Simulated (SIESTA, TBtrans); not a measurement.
# Green-function transport: 13 atomic layers of AlAs(001), As-terminated, between Pt(100) leads (relaxed at zero bias, lead layers held), part 3 of 3

Aim: how much does the transmission of 13 atomic layers of AlAs(001), As-terminated, between Pt(100) leads (relaxed at zero bias, lead layers held) hang on the level of theory, and what does each level cost? The current runs along the third cell vector; the first and last atoms are layers of the leads.

SIESTA 5.4.2 and TBtrans 5.4.2; PBE, numerical atomic orbitals (DZP), PseudoDojo norm-conserving files converted to PSML; other levels are named step by step (the session's first sound run).

So far, conductance (G₀): step 5 (transmission at zero bias, case PBE, DZP, periodic) 0.00213. Also open channels of the lead: step 5 4.12.

### 6. Self-consistent junction, 0 V, case basis SZP

This step: PBE, numerical atomic orbitals (SZP), PseudoDojo norm-conserving files converted to PSML; periodic run of the junction (SIESTA 5.4.2).

Changed here: basis SZP. A smaller basis is cheaper as a rule and a larger one more complete; the conductance shows what that is worth. The electrode was run again at this level first.

DEV.fdf reads:

```
SystemLabel DEV
NumberOfAtoms 39
NumberOfSpecies 3
%block ChemicalSpeciesLabel
  1 78 Pt
  2 33 As
  3 13 Al
%endblock ChemicalSpeciesLabel
LatticeConstant 1.0 Ang
%block LatticeVectors
  3.970000 0.000000 0.000000
  0.000000 3.970000 0.000000
  0.000000 0.000000 44.772653
%endblock LatticeVectors
AtomicCoordinatesFormat Ang
%block AtomicCoordinatesAndAtomicSpecies
  0.000000 0.000000 0.992500 1
  1.985000 1.985000 0.992500 1
  1.985000 0.000000 2.977500 1
  0.000000 1.985000 2.977500 1
  0.000000 0.000000 4.962500 1
  1.985000 1.985000 4.962500 1
  1.985000 0.000000 6.947500 1
  0.000000 1.985000 6.947500 1
  0.000000 -0.000000 8.957172 1
  1.985000 1.985000 8.901261 1
  1.985000 0.000000 10.863783 1
  0.000000 1.985000 11.021444 1
  -0.000000 0.000000 12.610346 2
  1.985000 0.000000 14.091992 3
  1.985000 1.985000 15.548486 2
  0.000000 1.985000 17.016815 3
  -0.000000 -0.000000 18.477160 2
  1.985000 -0.000000 19.936164 3
  1.985000 1.985000 21.394086 2
  -0.000000 1.985000 22.851859 3
  0.000000 0.000000 24.311000 2
  1.985000 0.000000 25.771186 3
  1.985000 1.985000 27.239599 2
  0.000000 1.985000 28.695956 3
  0.000000 0.000000 30.177688 2
  1.985000 -0.000000 31.768031 1
  0.000000 1.985000 31.926577 1
  0.000000 0.000000 33.836434 1
  1.985000 1.985000 33.893010 1
  1.985000 0.000000 35.858848 1
  0.000000 1.985000 35.839665 1
  0.000000 0.000000 37.825153 1
  1.985000 1.985000 37.825153 1
  1.985000 0.000000 39.810153 1
  0.000000 1.985000 39.810153 1
  0.000000 0.000000 41.795153 1
  1.985000 1.985000 41.795153 1
  1.985000 0.000000 43.780153 1
  0.000000 1.985000 43.780153 1
%endblock AtomicCoordinatesAndAtomicSpecies
XC.Functional GGA
XC.Authors PBE
PAO.BasisSize SZP
PAO.EnergyShift 0.01 Ry
PAO.SplitNorm 0.15
Mesh.Cutoff 300 Ry
ElectronicTemperature 300 K
Spin non-polarized
MaxSCFIterations 200
SCF.MustConverge true
SCF.DM.Tolerance 0.0001
SCF.H.Tolerance 0.001 eV
SCF.Mixer.Method Pulay
SCF.Mixer.Weight 0.05
SCF.Mixer.History 10
WriteMullikenPop 1
%block kgrid.MonkhorstPack
  8 0 0 0.0
  0 8 0 0.0
  0 0 2 0.0
%endblock kgrid.MonkhorstPack
%block TS.Elecs
  Left
  Right
%endblock TS.Elecs
%block TS.Elec.Left
  HS ELEC.TSHS
  DM-init bulk
  chemical-potential Left
  semi-inf-direction -A3
  electrode-position 1
  bulk true
  Eta 0.0001 eV
  Out-of-core true
  tbt.Out-of-core false
%endblock TS.Elec.Left
%block TS.Elec.Right
  HS ELEC.TSHS
  DM-init bulk
  chemical-potential Right
  semi-inf-direction +A3
  electrode-position end -1
  bulk true
  Eta 0.0001 eV
  Out-of-core true
  tbt.Out-of-core false
%endblock TS.Elec.Right
%block TS.ChemPots
  Left
  Right
%endblock TS.ChemPots
%block TS.ChemPot.Left
  mu V/2
  contour.eq
    begin
      C-Left
      T-Left
    end
%endblock TS.ChemPot.Left
%block TS.Contour.C-Left
  part circle
  from -120.0 eV + V/2 to -10 kT + V/2
  points 40
  method g-legendre
%endblock TS.Contour.C-Left
%block TS.Contour.T-Left
  part tail
  from prev to inf
  points 10
  method g-fermi
%endblock TS.Contour.T-Left
%block TS.ChemPot.Right
  mu -V/2
  contour.eq
    begin
      C-Right
      T-Right
    end
%endblock TS.ChemPot.Right
%block TS.Contour.C-Right
  part circle
  from -120.0 eV - V/2 to -10 kT - V/2
  points 40
  method g-legendre
%endblock TS.Contour.C-Right
%block TS.Contour.T-Right
  part tail
  from prev to inf
  points 10
  method g-fermi
%endblock TS.Contour.T-Right
TS.Elecs.Neglect.Principal true
TS.Contours.Eq.Pole 2.5 eV
%block TS.Contours.nEq
  neq
%endblock TS.Contours.nEq
%block TS.Contour.nEq.neq
  part line
  from -|V|/2 - 5 kT to |V|/2 + 5 kT
  delta 0.02 eV
  method mid-rule
%endblock TS.Contour.nEq.neq
Diag.ParallelOverK true
SaveElectrostaticPotential true
DM.UseSaveDM true
SolutionMethod diagon
TS.HS.Save true
```

On the command line:

```sh
OMP_NUM_THREADS=1 mpirun -n 4 siesta DEV.fdf > szp.scf0.out
```

Log:

```text
[...]
initatomlists: Number of atoms, orbitals, and projectors:     39   490  1066
siesta: k-grid: Number of k-points = 77
Attempting to read DM from file... Failed...
InitMesh: MESH = 48 x 48 x 480 = 1105920
[...]
iscf     Eharris(eV)        E_KS(eV)     FreeEng(eV)     dDmax    Ef(eV) dHmax(eV)
[...]
scf:   35  -112933.485394  -112933.485393  -112933.598468  0.000015 -2.838743  0.002145
   scf:   36  -112933.485394  -112933.485394  -112933.598468  0.000022 -2.838736  0.001769
   scf:   37  -112933.485393  -112933.485393  -112933.598468  0.000007 -2.838759  0.001243
   scf:   38  -112933.485394  -112933.485393  -112933.598468  0.000023 -2.838813  0.000819
[...]
SCF Convergence by DM+H criterion
max |DM_out - DM_in|         :     0.0000229494
max |H_out - H_in|      (eV) :     0.0008192020
SCF cycle converged after 38 iterations
siesta:         Total = -112933.485393
siesta:         Fermi =      -2.838813
Job completed
```

Wall time 6.1 min (4 MPI ranks of Arm Neoverse V2, shared host); peak memory 1.4 GiB.

Numbers from this step:

```yaml
free_energy: -112933.5985 eV
fermi_energy: -2.839 eV
orbitals: 490
lead_step: 0.002412 eV
```

Counted from each run's Fermi level, the end layer's on-site energies lie 0.0024 eV from those of the bulk electrode, a small step on average. The largest force on an atom between the electrode layers is 0.32 eV/Å.

### 7. Transmission at zero bias, case basis SZP

This step: PBE, numerical atomic orbitals (SZP), PseudoDojo norm-conserving files converted to PSML; Hamiltonian of the periodic cell between leads' self-energies (TBtrans 5.4.2).

TBT.fdf reads:

```
TS.Voltage 0 eV
TBT.HS DEV.TSHS
%block TBT.k
  14 0 0 0.0
  0 14 0 0.0
  0 0 1 0.0
%endblock TBT.k
%block TBT.Contour.line
  from -1.02 eV to 1.02 eV
  delta 0.04 eV
  method mid-rule
%endblock TBT.Contour.line
TBT.T.Bulk true
TBT.DOS.Gf true
TBT.T.Eig 0
TBT.Elecs.Eta 0.0001 eV
%include DEV.fdf
```

On the command line:

```sh
OMP_NUM_THREADS=1 mpirun -n 4 tbtrans TBT.fdf > szp.tbt0.out
```

Log:

```text
[set-up: chosen lines alone; mixer, timer, moment and ruler lines and repeats of a warning are left out throughout]
                           *  WELCOME TO TBtrans  *
reinit: Reading from file TBT.fdf
reinit: System Label: DEV
tbt: Number of transport k-points = 100
tbt: Electronic temperature (reference)             =  300.0000 K
tbt: No applied bias
tbt:           >> Electrodes <<
tbt: >> Left
tbt:   Chemical shift                               =    0.000000 eV
tbt:   Electronic temperature                       =  300.000000 K
[...]
tbt:   Electronic temperature                       =  300.000000 K
tbt:   Electrode self-energy imaginary Eta          =  0.1000E-03 eV
ts:              >> TBtrans contour <<
 Left principal cell is perfect!
 Right principal cell is perfect!
Region (23): [A]-device
  [ 9 -- 31 ]
  [ 1 -- 8 ]
  [ 9 -- 14 ]
  [ 32 -- 39 ]
  [ 25 -- 31 ]
Region (4): [TRI] device region
tbt: [memory] sum of electrode and sparse: 9.395 MB
tbt: Estimated file size of DEV.TBT.nc: 9.601 MB
[...]
Currents (ensure entire Fermi function window):
Left -> Right, V [V] / I [A]:  0.00000     V /  0.00000     A
Left -> Right, V [V] / P [W]:  0.00000     V /  0.00000     W
```

The job ended after 2.4 min (4 MPI ranks; peak memory 0.21 GiB).

Numbers from this step:

```yaml
transmission_at_the_fermi_level: 0.002969
open_channels_of_the_lead: 4.175
conductance: 0.002189 G₀
conductance_per_area: 1.08e12 S/m²
```

One spin. Table of transmission by energy, zero at the Fermi level:

| energy (eV) | transmission |
| --- | --- |
| -1.000 | 0.00307 |
| -0.920 | 0.00223 |
| -0.880 | 0.00193 |
| -0.800 | 0.00154 |
| -0.720 | 0.00136 |
| -0.640 | 0.00137 |
| -0.600 | 0.00131 |
| -0.520 | 0.00131 |
| -0.440 | 0.00131 |
| -0.360 | 0.00144 |
| -0.320 | 0.00169 |
| -0.240 | 0.00173 |
| -0.160 | 0.00164 |
| -0.120 | 0.00240 |
| -0.040 | 0.00173 |
| 0.000 | 0.00297 |
| 0.040 | 0.00169 |
| 0.120 | 0.00184 |
| 0.160 | 0.0203 |
| 0.240 | 0.0105 |
| 0.320 | 0.00332 |
| 0.360 | 0.00276 |
| 0.440 | 0.00275 |
| 0.520 | 0.00330 |
| 0.600 | 0.00487 |
| 0.640 | 0.0132 |
| 0.720 | 0.0134 |
| 0.800 | 0.0402 |
| 0.880 | 0.0310 |
| 0.920 | 0.0396 |
| 0.960 | 0.0565 |
| 1.000 | 0.0420 |

The conductance is 0.00219 G0, 2.7 % over that of the case PBE, DZP, periodic. That is a thermal mean; T at the Fermi level itself gives 0.00297 G0, and T(E) is not smooth near it. Per area that is a resistance of 0.929 Ω µm².

### 8. Levels compared

This step: transmission of one junction over levels of basis, functional and code, with cost (SIESTA post-processed).

The levels are set side by side. They share one geometry, unless a row names other leads, so they differ by the settings that each row names.

Times from shared hosts. Ladder, by row:

| level | program | T at E_F, sum over listed spins | conductance (G0) | r.m.s. of T(E) from the first row | core-minutes, all zero-bias steps |
| --- | --- | --- | --- | --- | --- |
| PBE, DZP, periodic | TBtrans | 0.002659 | 0.002131 | 0 | 87.24 |
| basis SZP | TBtrans | 0.002969 | 0.002189 | 0.007142 | 34.78 |

1e-10 stands for smaller values and for energies where a level's lead has no channel. Table of transmission by energy, zero at the Fermi level:

| energy (eV) | PBE, DZP, periodic | basis SZP |
| --- | --- | --- |
| -1.000 | 0.00307 | 0.00307 |
| -0.920 | 0.00219 | 0.00223 |
| -0.880 | 0.00185 | 0.00193 |
| -0.800 | 0.00151 | 0.00154 |
| -0.720 | 0.00134 | 0.00136 |
| -0.640 | 0.00134 | 0.00137 |
| -0.600 | 0.00128 | 0.00131 |
| -0.520 | 0.00126 | 0.00131 |
| -0.440 | 0.00128 | 0.00131 |
| -0.360 | 0.00141 | 0.00144 |
| -0.320 | 0.00166 | 0.00169 |
| -0.240 | 0.00180 | 0.00173 |
| -0.160 | 0.00174 | 0.00164 |
| -0.120 | 0.00190 | 0.00240 |
| -0.040 | 0.00173 | 0.00173 |
| 0.000 | 0.00266 | 0.00297 |
| 0.040 | 0.00183 | 0.00169 |
| 0.120 | 0.00207 | 0.00184 |
| 0.160 | 0.00598 | 0.0203 |
| 0.240 | 0.00494 | 0.0105 |
| 0.320 | 0.00415 | 0.00332 |
| 0.360 | 0.00365 | 0.00276 |
| 0.440 | 0.00389 | 0.00275 |
| 0.520 | 0.00552 | 0.00330 |
| 0.600 | 0.0122 | 0.00487 |
| 0.640 | 0.0159 | 0.0132 |
| 0.720 | 0.0344 | 0.0134 |
| 0.800 | 0.0394 | 0.0402 |
| 0.880 | 0.0541 | 0.0310 |
| 0.920 | 0.0400 | 0.0396 |
| 1.000 | 0.0288 | 0.0420 |

### 9. Outcome

* conductance, PBE, DZP, periodic: 0.00213 G₀
* conductance, basis SZP: 0.00219 G₀
* largest force component left on a free atom in the relaxation shown, at its settings: 0.0902 eV/Å

The conductance is 0.00213 G0 by PBE, DZP, periodic and spans 0.00213 (PBE, DZP, periodic) to 0.00219 G0 (basis SZP) over the 2 levels of the ladder counted here; side tests aren't counted. So the choice hardly matters here. In the case PBE, DZP, periodic the junction passes 0.052 % of what the lead's channels allow, which is tunnelling. Among rungs that give a conductance the cost spans 35 to 87 core-minutes on shared hosts, where costs within about 30 % count as alike and the number of cycles enters too; among the ladder's rungs the cheapest within 10 % of the conductance by PBE, DZP, periodic is basis SZP, a match at the Fermi level that need not hold over the whole curve. In the case basis SZP T(E) doesn't run one way near the Fermi level; it lies from 0.0017 to 0.0030 within 0.08 eV. The transverse mesh and the energy step were not refined, so the conductance is not shown to be converged. The barrier is strained to the lead's lattice, with one termination and registry; semilocal functionals give it too small a gap. Spin-orbit coupling is left out. Of the session's 8 records, 1 is not shown: repeated electrode runs and relaxations, cycles of the same form as earlier ones, some side tests of settings, or summaries that rest on unsound runs.

[Logs are printed without paths, hosts, clocks, repeated set-up lines and the standing remarks that a program may print on its own settings, such as how far it seeks lower states.]

[Hosts, paths, dates, database ids (printed as entryN), source tags and the programs' standing remarks are cut or masked in the printed files.]

[The hand estimate by Mott's formula is printed only where it lies within 25 % of the full integral.]
